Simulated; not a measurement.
# Dielectric response of MgTe (10-10) films, part 3 of 3

Aim: the electronic and static ε of wurtzite MgTe (10-10) from films of several thicknesses in a field.

Plane-wave DFT, LDA, built-in PAW.

So far. Step 20 (Response with the atoms held, 24 atoms, units 6): The induced dipole is that of a conductor 19.49 Å thick. Step 21 (Relaxing in the field, 24 atoms, units 6, field 0.05 …): The dipole is 0.195 e·Å, and the gap on the mesh 2.316 eV.

### Step 22. Field on, atoms free, 24 atoms, units 6, field -0.05 V/Å (continued)

Step by step:

| step | energy less that of the first step (eV) | largest force component (eV/Å) |
| --- | --- | --- |
| 1 | 0.0000 | 0.0175 |
| 2 | -0.0001 | 0.0188 |
| 3 | -0.0003 | 0.0018 |
| 4 | -0.0003 | 0.0009 |
| 5 | -0.0003 | 0.0010 |
| 6 | -0.0003 | 0.0003 |

The run keeps the 2 symmetry operations that it works with, so distortions that break them were not tested.

The atoms that moved most (Å):

| atom | dx | dy | dz | length |
| --- | --- | --- | --- | --- |
| Mg23 | 0.000 | 0.014 | -0.010 | 0.017 |
| Mg1 | 0.000 | -0.010 | -0.011 | 0.015 |
| Mg21 | 0.000 | 0.011 | 0.001 | 0.011 |
| Te24 | 0.000 | 0.009 | 0.003 | 0.010 |
| Te22 | 0.000 | 0.010 | 0.002 | 0.010 |
| Mg3 | 0.000 | -0.007 | 0.001 | 0.007 |
| Te4 | 0.000 | -0.007 | 0.000 | 0.007 |
| Te2 | 0.000 | -0.006 | 0.003 | 0.007 |

Final coordinates:

```xyz
24
Lattice="4.5400 0.0000 0.0000 0.0000 7.3900 0.0000 0.0000 0.0000 38.9694" Properties=species:S:1:pos:R:3
Mg    0.0000    0.4384    9.8120
Te    0.0000    2.9365    8.9479
Mg    2.2700    3.5993   10.3273
Te    2.2700    6.4393   10.4520
Mg    2.2700   -0.0559   13.0773
Te    2.2700    2.7164   12.9892
Mg    0.0000    3.6098   14.2828
Te    0.0000    6.3894   14.3285
Mg    0.0000   -0.0631   16.9215
Te    0.0000    2.7064   16.8974
Mg    2.2700    3.6273   18.1740
Te    2.2700    6.3990   18.1960
Mg    2.2700   -0.0663   20.7937
Te    2.2700    2.7054   20.7775
Mg    0.0000    3.6355   22.0447
Te    0.0000    6.4049   22.0776
Mg    0.0000   -0.0798   24.6869
Te    0.0000    2.7001   24.6430
Mg    2.2700    3.6461   25.8874
Te    2.2700    6.4190   25.9888
Mg    2.2700   -0.0778   28.6442
Te    2.2700    2.7606   28.5193
Mg    0.0000    4.1575   29.1359
Te    0.0000    6.6470   30.0274
```

The relaxation took 6 steps and lowered the energy by 3.5e-4 eV; the largest force on the free atoms ends at 3.1e-4 eV/Å.

The dipole is -0.195 e·Å, and the gap on the mesh 2.316 eV.

### Step 23. Response with the atoms relaxed, 24 atoms, units 6

This step: plane-wave DFT, LDA, built-in PAW; response to a field along the normal, atoms relaxed.

This step gave:

| Item | Value |
| --- | --- |
| equivalent conductor thickness p/(ε₀AE) | 20.99 Å |
| inner field over outer field | 0.1250 |
| local ε in the middle | 7.999 |

Local field over the applied field, running mean. From the potentials at -0.05 and 0.05 V/Å; running mean over 3.932 Å, taken twice. Local field over applied field against z:

| z (Å) | local field over applied field |
| --- | --- |
| 5 | 0.951 |
| 6 | 0.890 |
| 7 | 0.688 |
| 8 | 0.486 |
| 9 | 0.276 |
| 10 | 0.0768 |
| 11 | 0.101 |
| 12 | 0.105 |
| 13 | 0.121 |
| 14 | 0.173 |
| 15 | 0.132 |
| 16 | 0.125 |
| 17 | 0.125 |
| 18 | 0.125 |
| 19 | 0.126 |
| 20 | 0.126 |
| 21 | 0.125 |
| 22 | 0.125 |
| 23 | 0.126 |
| 24 | 0.132 |
| 25 | 0.174 |
| 26 | 0.120 |
| 27 | 0.104 |
| 28 | 0.101 |
| 29 | 0.0766 |
| 30 | 0.283 |
| 31 | 0.493 |
| 32 | 0.694 |
| 33 | 0.895 |
| 34 | 0.950 |

The induced dipole is that of a conductor 20.99 Å thick.

### Step 24. Electronic ε from the series

This step: plane-wave DFT, LDA, built-in PAW; permittivity from the thickness series, atoms held.

Each added layer adds t(1 − 1/ε) to the dipole term, so the slope against thickness gives ε without a choice of where the film ends.

Numbers from this step:

```
slope                : 0.8227
intercept of the fit : 2.149 Å
ε of the interior    : 5.641
```

Equivalent conductor thickness against distance between the outer atoms:

| distance between the outer atoms (Å) | equivalent conductor thickness (Å) |
| --- | --- |
| 9.49 | 9.95 |
| 13.34 | 13.1 |
| 21.08 | 19.5 |

By hand, from the thinnest and the thickest film: slope = (19.489 − 9.953) / (21.079 − 9.489) = 0.823, so ε = 1/(1 − 0.823) = 5.64.

### Step 25. Static ε from the series

This step: plane-wave DFT, LDA, built-in PAW; permittivity from the thickness series, atoms relaxed.

The same fit for the relaxed films. The nearer its slope lies to 1, the more ε hangs on small errors.

This step gave:

```yaml
slope: 0.8797
intercept_of_the_fit: 2.448 Å
eps_of_the_interior: 8.312
```

Equivalent conductor thickness against distance between the outer atoms:

| distance between the outer atoms (Å) | equivalent conductor thickness (Å) |
| --- | --- |
| 9.49 | 10.8 |
| 21.08 | 21.0 |

By hand, from the thinnest and the thickest film: slope = (20.991 − 10.797) / (21.079 − 9.491) = 0.880, so ε = 1/(1 − 0.880) = 8.31. One nm of such a film has the capacitance of 3.9/8.31 = 0.47 nm of SiO₂ (its equivalent oxide thickness).

### Step 26. The same run with other settings

This step: plane-wave DFT, LDA, built-in PAW.

System of this step: MgTe (10-10), 3 units. The cell holds 12 atoms: 6 Mg and 6 Te. Cell: a = 4.540 Å, b = 7.390 Å, c = 27.174 Å, α = 90.0°, β = 90.0°, γ = 90.0°. It derives from MgTe (wurtzite MgTe). Vacuum lies along c.

An input spoilt on purpose, to show how the run answers: it repeats the earlier run at 0.05 V/Å, 3 units with efield.ramp_position from 0.97 to 0.475, and scf.max_iter set to 80.

Input file input.yaml:

```yaml
crystal:
  lattice:
    - [4.54, 0.0, 0.0]
    - [0.0, 7.39, 0.0]
    - [0.0, 0.0, 27.1740957774]
  atoms:
    - { symbol: Mg, position: [0.0, 0.0523338947, 0.3592246457] }
    - { symbol: Te, position: [0.0, 0.3880173478, 0.3254085536] }
    - { symbol: Mg, position: [0.5, 0.4800811288, 0.3758887717] }
    - { symbol: Te, position: [0.5, 0.863647881, 0.3825486043] }
    - { symbol: Mg, position: [0.5, -0.0176342775, 0.4795791475] }
    - { symbol: Te, position: [0.5, 0.3585538462, 0.4736756724] }
    - { symbol: Mg, position: [0.0, 0.482365851, 0.5204208104] }
    - { symbol: Te, position: [0.0, 0.8585539655, 0.5263243038] }
    - { symbol: Mg, position: [0.0, -0.0199188979, 0.6241112131] }
    - { symbol: Te, position: [0.0, 0.3636479978, 0.6174513755] }
    - { symbol: Mg, position: [0.5, 0.5523338453, 0.6407754488] }
    - { symbol: Te, position: [0.5, 0.8880174174, 0.6745914531] }
kpoints:
  mp_grid: { grid: [6, 4, 1] }
hamiltonian:
  xc: lda
scf:
  occupations: { method: fixed }
  convergence: { dr2_threshold: 1.0e-10 }
  max_iter: 80
efield:
  axis: 3
  dipole_correction: true
  ramp_position: 0.475
  ramp_width: 0.06
  amplitude: 0.05
output:
  write_potential: true
  write_density: true
  volumetric_format: npy
```

Run with:

```sh
dft run input.yaml --threads 4 --pin off --max-ram 12288MiB --backend cpu --events-out ev --progress --plain --runs-dir out
```

Elapsed: 0.36 s, on 4 threads of Arm Neoverse V1, shared host; peak memory 0.82 GiB.

The input was rejected at the start.

The program's message: “Error: efield: ion 4 (Mg) at fractional coordinate 0.4796 along the field axis lies inside the sawtooth ramp with 2 of the planes that the density is read on at each end, [0.4646, 0.5454] — the ramp m …”

The fault put into the input: the ramp among the atoms.

### Step 27. Varying the input

An input spoilt on purpose, to show how the run answers: it repeats the earlier run at 0.05 V/Å, 3 units with efield.ramp_position from 0.97 to 0.475, and scf.max_iter set to 50.

input.yaml, as its differences from that of step 26:

```diff
@@ -25,3 +25,3 @@
   convergence: { dr2_threshold: 1.0e-10 }
-  max_iter: 80
+  max_iter: 50
 efield:
```

Wall time 0.36 s (4 threads); peak memory 0.82 GiB.

The program refused the input before any cycle.

The program's message: “Error: efield: ion 4 (Mg) at fractional coordinate 0.4796 along the field axis lies inside the sawtooth ramp with 2 of the planes that the density is read on at each end, [0.4646, 0.5454] — the ramp m …”

The fault put into the input: the ramp among the atoms.

### Step 28. Results

```yaml
electronic_eps_from_the_thickness_series: 5.64
static_eps_from_the_thickness_series: 8.31
local_electronic_eps_middle_of_6_units: 5.61
```

The films give an electronic ε of 5.64 and a static ε of 8.31. The slope of the series and the field inside the thickest film give 5.64 and 5.61, in agreement. Ions raise ε from 5.64 to 8.31. The static value rests on two thicknesses alone. The in-plane lattice constants are held at typed bulk values. Semilocal functionals tend to overestimate the electronic ε a little.

[Logs are printed without paths, hosts, clocks, repeated set-up lines and the standing remarks that a program may print on its own settings, such as how far it seeks lower states.]

[Hosts, paths, dates, database ids (printed as entryN), source tags and the programs' standing remarks are cut or masked in the printed files.]

[Maps of the electrostatic potential energy from the program leave out the sawtooth potential of an applied field or a dipole correction, so their vacuum need not be flat; planar profiles and work functions include it.]
